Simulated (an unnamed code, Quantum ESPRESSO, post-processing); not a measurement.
# Ballistic transmission: BN in line between two Nb chains, part 4 of 4

Aim: the zero-bias transmission with pwcond for this junction: BN in line between two Nb chains.

Quantum ESPRESSO 7.5; plane-wave DFT, PBEsol, GBRV ultrasoft pseudopotentials; cross-check by the unnamed code with PAW datasets.

So far. Step 3 (The open system): The run is unpolarised; a magnetic state was not tried, may lie lower and would change T. Step 3 (The open system): At no point does T exceed the number of channels. That doesn't clear the run: at some energies its lead has fewer channels than the second code's.

### Step 5. The same in the unnamed code

A second code with its own PAW datasets, on the same atoms.

Level of this step: plane-wave DFT, PBEsol, unnamed-code PAW (unnamed code).

input.yaml reads:

```yaml
crystal:
  lattice:
    - [7.5, 0.0, 0.0]
    - [0.0, 7.5, 0.0]
    - [0.0, 0.0, 35.4458]
  atoms:
    - { symbol: Nb, position: [0.5, 0.5, 0.0] }
    - { symbol: Nb, position: [0.5, 0.5, 0.0662984049] }
    - { symbol: Nb, position: [0.5, 0.5, 0.1325968098] }
    - { symbol: Nb, position: [0.5, 0.5, 0.1988952147] }
    - { symbol: Nb, position: [0.5, 0.5, 0.2651936196] }
    - { symbol: Nb, position: [0.5, 0.5, 0.3314920244] }
    - { symbol: Nb, position: [0.5, 0.5, 0.3977904293] }
    - { symbol: B, position: [0.5, 0.5, 0.4516868007] }
    - { symbol: "N", position: [0.5, 0.5, 0.4877982723] }
    - { symbol: Nb, position: [0.5, 0.5, 0.5359111658] }
    - { symbol: Nb, position: [0.5, 0.5, 0.6022095707] }
    - { symbol: Nb, position: [0.5, 0.5, 0.6685079756] }
    - { symbol: Nb, position: [0.5, 0.5, 0.7348063804] }
    - { symbol: Nb, position: [0.5, 0.5, 0.8011047853] }
    - { symbol: Nb, position: [0.5, 0.5, 0.8674031902] }
    - { symbol: Nb, position: [0.5, 0.5, 0.9337015951] }
kpoints:
  mp_grid: { grid: [1, 1, 4] }
hamiltonian:
  xc: pbesol
scf:
  occupations: { method: fermi_dirac, width: 0.1 }
  convergence: { dr2_threshold: 1.0e-08 }
output:
  transmission:
    leads: [[0, 1]]
    e_range: [-2.0, 2.0]
    de: 0.05
    kmesh: [1, 1]
    reduced_basis: true
  write_potential: true
  write_density: true
  volumetric_format: npy
  elf: true
```

Run with:

```bash
$ dft run input.yaml --threads 4 --pin off --max-ram 8192MiB --backend cpu --events-out ev --progress --plain --runs-dir out
```

Numbers of over 12 decimals in the logs are rounded to 6 here.

What it wrote:

```text
Engine: dft, aarch64-unknown-linux-gnu
Pseudopotentials: kind: paw
Pseudopotential: Nb, paw, valence charge 13, recommended cutoff 420 eV (normal), Nb.paw
Pseudopotential: B, paw, valence charge 3, recommended cutoff 420 eV (normal), B.paw
Pseudopotential: N, paw, valence charge 5, recommended cutoff 420 eV (normal), N.paw
Functional definition: PBEsol
  exchange = pbesol_x
  correlation = pbesol_c
Crystal: 16 atoms, lattice volume = 1993.826 Å³
Basis set: ecut = 420 eV, 39023 PW (Γ)
Bands: 114, of which v1, the nominal top of the filled ones, is band 95 counted from 1 (94 counted from 0)
Symmetry: 8 space group operations
Space group: P4mm (ITA 99), of the structure as read, at distance tolerance 1.3e-4 Å
k-points: 3 of 4 (time reversal used)
Non-local potential: Nb, projectors of the file, l = 0: 3, l = 1: 2, l = 2: 2, l = 3: 1
Non-local potential: B, projectors of the file, l = 0: 2, l = 1: 2, l = 2: 1
Non-local potential: N, projectors of the file, l = 0: 2, l = 1: 2, l = 2: 1
PAW form: soft (Blöchl's): semilocal exchange-correlation on the pseudo side does not see the compensation charge
PAW frozen core: Nb, regenerated for the run's functional, and the local potential with it (the file was generated under x = pbe(κ = 0.804, μ = 0.219515), c = pbe(β = 0.066725))
PAW frozen core: B, regenerated for the run's functional, and the local potential with it (the file was generated under x = pbe(κ = 0.804, μ = 0.219515), c = pbe(β = 0.066725))
PAW frozen core: N, regenerated for the run's functional, and the local potential with it (the file was generated under x = pbe(κ = 0.804, μ = 0.219515), c = pbe(β = 0.066725))
PAW one-centre angular grid: Nb, 590 points (default); XC on 64 Gauss nodes
PAW one-centre angular grid: B, 110 points (default); XC on 64 Gauss nodes
PAW one-centre angular grid: N, 110 points (default); XC on 64 Gauss nodes
Initial density: superposition of atomic densities (neutral atoms: chi_scale 0, normalization atom), corrected by the library's trained network
Initial wavefunctions: pseudopotential atomic-orbital guess
Functional: x = pbesol(κ = 0.804, μ = 0.123457), c = pbesol(β = 0.046)
SCF iter   1: F=—  HF=-63403.002292 eV  |F-HF|=—  |Δ(HF+E_count)|=         —  Δρ=2.48e-2  dr2=3.25e2  ethr=1.77e-3  ⟨swp⟩=6.7  Hψ=1224  notcnv=0
preconditioner: auto → LDOS  [metal: Δε(μ)=0.062 eV  Ē_g=2.140 eV  σ=0.100 eV  W_gap=0.15  n_scr=192 (ndim 8)  ℏωp=7.2 eV  f_vac=0.605  D(μ)=41.78/eV (n_scr^D=248)  β→1.0]
SCF iter   2: F=—  HF=-63400.484436 eV  |F-HF|=—  |Δ(HF+E_count)|=    2.52e0  Δρ=1.50e-2  dr2=3.74e1  ethr=1.77e-3  ⟨swp⟩=5.3  Hψ=852  notcnv=0
SCF iter   3: F=—  HF=-63399.485644 eV  |F-HF|=—  |Δ(HF+E_count)|=   9.99e-1  Δρ=5.13e-3  dr2=1.73e0  ethr=1.77e-3  ⟨swp⟩=2.7  Hψ=599  notcnv=0
SCF iter   4: F=—  HF=-63399.369517 eV  |F-HF|=—  |Δ(HF+E_count)|=   1.16e-1  Δρ=2.53e-3  dr2=4.59e-1  ethr=9.09e-4  ⟨swp⟩=2.3  Hψ=523  notcnv=0
SCF iter   5: F=—  HF=-63399.343752 eV  |F-HF|=—  |Δ(HF+E_count)|=   2.58e-2  Δρ=9.77e-4  dr2=5.48e-2  ethr=2.42e-4  ⟨swp⟩=2.0  Hψ=481  notcnv=0
SCF iter   6: F=—  HF=-63399.340804 eV  |F-HF|=—  |Δ(HF+E_count)|=   2.95e-3  Δρ=3.34e-4  dr2=8.66e-3  ethr=2.88e-5  ⟨swp⟩=2.3  Hψ=444  notcnv=0
SCF iter   7: F=—  HF=-63399.340996 eV  |F-HF|=—  |Δ(HF+E_count)|=   1.92e-4  Δρ=1.18e-4  dr2=9.90e-4  ethr=4.56e-6  ⟨swp⟩=2.0  Hψ=466  notcnv=0
SCF iter   8: F=—  HF=-63399.341061 eV  |F-HF|=—  |Δ(HF+E_count)|=   6.46e-5  Δρ=5.27e-5  dr2=1.84e-4  ethr=5.21e-7  ⟨swp⟩=2.3  Hψ=507  notcnv=0
SCF iter   9: F=—  HF=-63399.341057 eV  |F-HF|=—  |Δ(HF+E_count)|=   3.39e-6  Δρ=2.35e-5  dr2=3.35e-5  ethr=9.71e-8  ⟨swp⟩=2.3  Hψ=546  notcnv=0
SCF iter  10: F=—  HF=-63399.341045 eV  |F-HF|=—  |Δ(HF+E_count)|=   1.28e-5  Δρ=9.78e-6  dr2=5.38e-6  ethr=1.76e-8  ⟨swp⟩=2.7  Hψ=457  notcnv=0
SCF iter  11: F=—  HF=-63399.339655 eV  |F-HF|=—  |Δ(HF+E_count)|=   1.39e-3  Δρ=4.15e-6  dr2=1.22e-6  ethr=2.83e-9  ⟨swp⟩=2.3  Hψ=467  notcnv=0
SCF iter  12: F=—  HF=-63399.339656 eV  |F-HF|=—  |Δ(HF+E_count)|=   6.32e-8  Δρ=1.46e-6  dr2=1.92e-7  ethr=6.42e-10  ⟨swp⟩=3.0  Hψ=483  notcnv=0
SCF iter  13: F=—  HF=-63399.339656 eV  |F-HF|=—  |Δ(HF+E_count)|=   1.50e-8  Δρ=6.25e-7  dr2=2.61e-8  ethr=1.01e-10  ⟨swp⟩=4.0  Hψ=535  notcnv=0
SCF iter  14: F=-63399.339656 eV  HF=-63399.339656 eV  |F-HF|=7.16e-9  |Δ(HF+E_count)|=   1.44e-7  Δρ=3.57e-7  dr2=9.42e-9  ethr=5.26e-12  ⟨swp⟩=12.7  Hψ=881  notcnv=0
SCF 1 converged in 14 iterations: F = -63399.339656 eV  dr2 = 9.42e-9
  greatest PAW one-centre occupation: 0.997 electrons in one spin orbital (limit 2), on the Nb atom at site 9 (counted from 0), in its partial waves of l = 0
transmission: 44 of 264 steps passed
transmission: 88 of 264 steps passed
[...]
transmission: 264 of 264 steps passed
WARN: The output density's exchange-correlation potential varies sharply where the density is thin. Do not read a vacuum level from v_tot or v_xc, or from such a field of the output density. On a cell that repeats whose density bears no net charge and no dipole along the vacuum's axis use v_es (v_loc + v_h of the components); under efield.dipole_correction with no amplitude use v_es + v_field, which holds any externa [...]
SCF converged after 14 iterations
Free energy (F): -63399.339656 eV
Harris-Foulkes:  -63399.339656 eV  (|F-HF|=7.16e-9)
Internal energy: -63397.907176 eV  (E = F + TS)
E sigma→0 (E₀):  -63398.623416 eV
Entropy (-TS):   -1.432479 eV (-89.530 meV/atom)
Fermi energy:    -1.262317 eV
--- Per-component energies (eV) ---
  E_band       = -4516.748516
  E_kinetic    = 5688.105220
  E_local      = -37322.963472  (includes V_loc(G=0)·N_el)
  E_nonlocal   = 1837.288195
  E_hartree    = 14928.074263
  E_xc         = -2468.371431
  E_vxc        = -3002.033925  (∫ρ·V_xc dr)
  E_paw        = -42469.301417  (= ΣΔE_a)
  E_vpaw       = -1573.296560  (= ΣTr[D̂ρ^β])
  E_aug_tail   = 0.000182  (compensation charges beyond the density's cutoff)
  E_ewald      = -3593.423451
  E_core_change = 2.684735  (= ΣΔE_core)
  E_smearing   = -1.432479  (= −TS)
  E_closure    = -0.000000  (closes the sum)
  Σ components = -63399.339656   (vs F -63399.339656, Δ=0.00e0)
--- Band table (eV) ---
  k-point 0: bands = [... 91 lower, -1.3969, -1.3733, -1.3332, -1.3096, -1.3096, -1.2614, -1.2323, -1.1942, ... 15 higher]
  k-point 1: bands = [... 91 lower, -1.4131, -1.3759, -1.3354, -1.3156, -1.2290, -1.1914, -1.1312, -1.1312, ... 15 higher]
  k-point 2: bands = [... 91 lower, -1.4538, -1.3785, -1.3375, -1.3374, -1.2256, -1.1886, -1.0513, -1.0166, ... 15 higher]
--- Transmission ---
  basis      : 497 plane waves across, 44 finite elements along
  points     : 1, standing for a mesh of 1 x 1
  energies   : 81 from -2.000000 to 2.000000 eV about the Fermi level, 0.050000 eV apart; the leads are filled to 0.000000 eV, and channels, transmission and decay are at 0.000000 eV
  crystal 0  : Nb1, at the sites [0, 1], period 2.3500 Å, over 32.90 Å; its Hamiltonian steps by up to 12.4 meV
    offset         : up to 0.0000 Å between an atom of the period and one for which it stands
    channels       : 6.000000e0 a spin
    conductance    : none, the energies end too early or step too widely for 300 K: set another output.transmission.e_range or a lower de, or, where they end at an eighth of basis.ecutwfc, a higher one
  junction   : crystal 0 to crystal 0, -0.48 to 32.62 Å
    transmission   : 1.562300e0 a spin
    error estimate : 4.428123e-5 a spin from the reduction of the transverse basis, at the most 1.588499e-4 at 1.900000 eV
    conductance    : none, the energies end too early or step too widely for 300 K: set another output.transmission.e_range or a lower de, or, where they end at an eighth of basis.ecutwfc, a higher one
```

Elapsed: 67 s, on 4 threads of Arm Neoverse V2, shared host; peak memory 2.8 GiB.

Numbers from this step:

```
free energy                                  : -63399.3397 eV
energy at zero smearing                      : -63398.6234 eV
smearing term TS                             : 1.432 eV
Fermi energy                                 : -1.262 eV
symmetry operations                          : 8
transmission at the Fermi level, one spin    : 1.562
step of the lead's Hamiltonian over a period : 12.4 meV
```

Per spin. The transmission by energy, zero at the Fermi level:

energy (eV), transmission and a bar from the least value:
```
    -2.00       0.62 
    -1.90       0.69 ##
    -1.80       0.76 ####
    -1.70       0.83 ######
    -1.55       0.95 ##########
    -1.45       1.02 ###########
    -1.35       1.07 #############
    -1.25       1.09 ##############
    -1.15       1.11 ##############
    -1.05       1.11 ##############
    -0.90       1.14 ###############
    -0.80       1.17 ################
    -0.70       1.22 #################
    -0.60       1.27 ###################
    -0.50       1.34 ####################
    -0.40       1.40 ######################
    -0.25       1.49 #########################
    -0.15       1.53 ##########################
    -0.05       1.55 ###########################
     0.00       1.56 ###########################
     0.05       1.57 ###########################
     0.15       1.57 ###########################
     0.25       1.56 ###########################
     0.40       1.55 ##########################
     0.50       1.54 ##########################
     0.60       1.54 ##########################
     0.70       1.55 ###########################
     0.80       1.57 ###########################
     0.90       1.58 ###########################
     1.05       1.61 ############################
     1.15       1.63 #############################
     1.25       1.65 #############################
     1.35       1.66 ##############################
     1.45       1.66 ##############################
     1.55       1.67 ##############################
     1.70       1.67 ##############################
     1.80       1.66 ##############################
     1.90       1.55 ###########################
     2.00       0.79 #####
```

Per spin. The open channels by energy, zero at the Fermi level:

```csv
energy (eV),open channels
-2.000,3
-1.800,3
-1.600,3
-1.400,4
-1.200,4
-1.000,4
-0.800,4
-0.600,4
-0.400,5
-0.200,6
0.000,6
0.200,6
0.400,6
0.600,6
0.800,6
1.000,6
1.200,6
1.400,6
1.600,6
1.800,6
2.000,4
```

ELF in the ca plane at fractional y = 0.500, with atoms of Nb and B and N within 0.2 Å of it. It is the smooth field of the valence electrons, not physical close to the nuclei.

Values, 11 rows by 16 columns, each cell a mean:
```
0.11 0.10 0.12 0.07 0.10 0.15 0.17 0.13 0.01 0.00 0.00 0.09 0.20 0.15 0.13 0.06
0.20 0.27 0.16 0.20 0.19 0.31 0.36 0.12 0.05 0.01 0.01 0.13 0.42 0.43 0.18 0.17
0.24 0.43 0.17 0.36 0.24 0.38 0.45 0.12 0.22 0.11 0.07 0.11 0.39 0.56 0.19 0.33
0.21 0.38 0.17 0.36 0.22 0.29 0.35 0.15 0.51 0.38 0.43 0.17 0.26 0.43 0.19 0.34
0.61 0.38 0.65 0.41 0.58 0.51 0.46 0.62 0.62 0.54 0.73 0.51 0.61 0.35 0.65 0.41
0.53 0.43 0.51 0.46 0.53 0.54 0.51 0.51 0.58 0.45 0.51 0.57 0.55 0.39 0.51 0.46
0.50 0.35 0.54 0.37 0.48 0.43 0.41 0.51 0.62 0.55 0.72 0.41 0.51 0.34 0.55 0.37
0.19 0.41 0.14 0.37 0.20 0.31 0.39 0.11 0.43 0.29 0.29 0.13 0.26 0.49 0.15 0.35
0.24 0.40 0.18 0.32 0.24 0.38 0.45 0.12 0.15 0.06 0.04 0.12 0.42 0.55 0.20 0.29
0.18 0.21 0.15 0.15 0.16 0.27 0.30 0.12 0.03 0.01 0.01 0.13 0.38 0.35 0.16 0.13
0.10 0.08 0.11 0.06 0.08 0.12 0.14 0.13 0.01 0.00 0.00 0.07 0.13 0.10 0.11 0.05
```
Columns run along c (16.0 Å, from fractional 0.20 to 0.65 of the cell), rows up along a (7.5 Å). Atoms in or near the plane, at fractional coordinates: Nb at (0.27, 0.50), Nb at (0.33, 0.50), Nb at (0.40, 0.50), B at (0.45, 0.50), N at (0.49, 0.50), Nb at (0.54, 0.50), Nb at (0.60, 0.50).

Electrostatic potential energy in the ca plane at fractional y = 0.500, with atoms of Nb and B and N within 0.2 Å of it. With pseudopotentials it is smooth inside the atoms' cores, unlike the true potential.

Ten even steps from '0' (-76 eV) to '9' (3 eV), each cell a mean:
```
99999999999999999999999999999999999999999999
99999999999999999999999999999999999999999999
99999999999999999999999999999999999999999999
99999999999999999999999999999999999999999999
99999999999999999999999999999999999999999999
99999999999999999999999999999999999999999999
88999988999988899998899999999999888999988999
56898755789865689875578988999998656888755789
02687411478520268741147854664575202587411478
00476100267400047610016621430154000476100267
01476200267400047620027732552364001476200268
34788533688743478853368877887787434788533688
78899877899887889987789999999998878899877899
99999999999999999999999999999999999999999999
99999999999999999999999999999999999999999999
99999999999999999999999999999999999999999999
99999999999999999999999999999999999999999999
99999999999999999999999999999999999999999999
99999999999999999999999999999999999999999999
99999999999999999999999999999999999999999999
```
Columns run along c (16.0 Å, from fractional 0.20 to 0.65 of the cell; values clipped at the 3rd and 97th percentile), rows up along a (7.5 Å). Atoms in or near the plane, at fractional coordinates: Nb at (0.27, 0.50), Nb at (0.33, 0.50), Nb at (0.40, 0.50), B at (0.45, 0.50), N at (0.49, 0.50), Nb at (0.54, 0.50), Nb at (0.60, 0.50).

The unnamed code finds T = 1.56 against pwcond's 1.49.

### Step 6. All levels side by side

All levels:

```csv
step,T at the Fermi level (per spin),conductance (G0),r.m.s. T(E) from the first,CPU time of the step (s),peak memory (GiB)
unnamed code,1.562,-,0,247.8,2.804
pwcond,1.493,1.493,0.1084,-,-
"pwcond, changed setting",1.494,1.494,0.1126,-,-
```

Per spin. The transmission by energy, zero at the Fermi level:

```csv
energy (eV),unnamed code,pwcond,"pwcond, changed setting"
-2.00,0.619,0.594,0.583
-1.80,0.756,0.785,0.776
-1.60,0.916,0.934,0.928
-1.40,1.05,1.04,1.04
-1.20,1.10,1.10,1.10
-1.00,1.12,1.14,1.14
-0.90,1.14,1.16,1.16
-0.70,1.22,1.21,1.21
-0.50,1.34,1.27,1.27
-0.30,1.46,1.31,1.31
-0.10,1.54,1.50,1.50
0.00,1.56,1.49,1.49
0.10,1.57,1.60,1.56
0.30,1.55,1.51,1.51
0.50,1.54,1.53,1.54
0.70,1.55,1.56,1.56
0.90,1.58,1.59,1.59
1.00,1.60,1.60,1.60
1.20,1.64,1.63,1.63
1.40,1.66,1.67,1.67
1.60,1.67,1.70,1.70
1.70,1.67,1.71,1.71
1.80,1.66,1.69,1.70
2.00,0.787,1.30,1.35
```

### Step 7. What came out

```yaml
conductance_by_pwcond_in_doubt: 1.49 G₀
conductance_by_dft: 1.56 G₀
```

In words: pwcond (PBEsol, GBRV ultrasoft) gives 1.49 G₀ and the unnamed code (PAW) 1.56 G₀ a cell at the Fermi level; the pwcond value is in doubt, since its lead loses channels near the Fermi level. No independent third code was run. The geometry is as built, not relaxed, and the leads are short.

[Logs are printed without paths, hosts, clocks, repeated set-up lines and the standing remarks that a program may print on its own settings, such as how far it seeks lower states.]

[Hosts, paths, dates, database ids (printed as entryN), source tags and the programs' standing remarks are cut or masked in the printed files.]

[Maps of the electrostatic potential energy from the unnamed code leave out the sawtooth potential of an applied field or a dipole correction, so their vacuum need not be flat; planar profiles and work functions include it.]
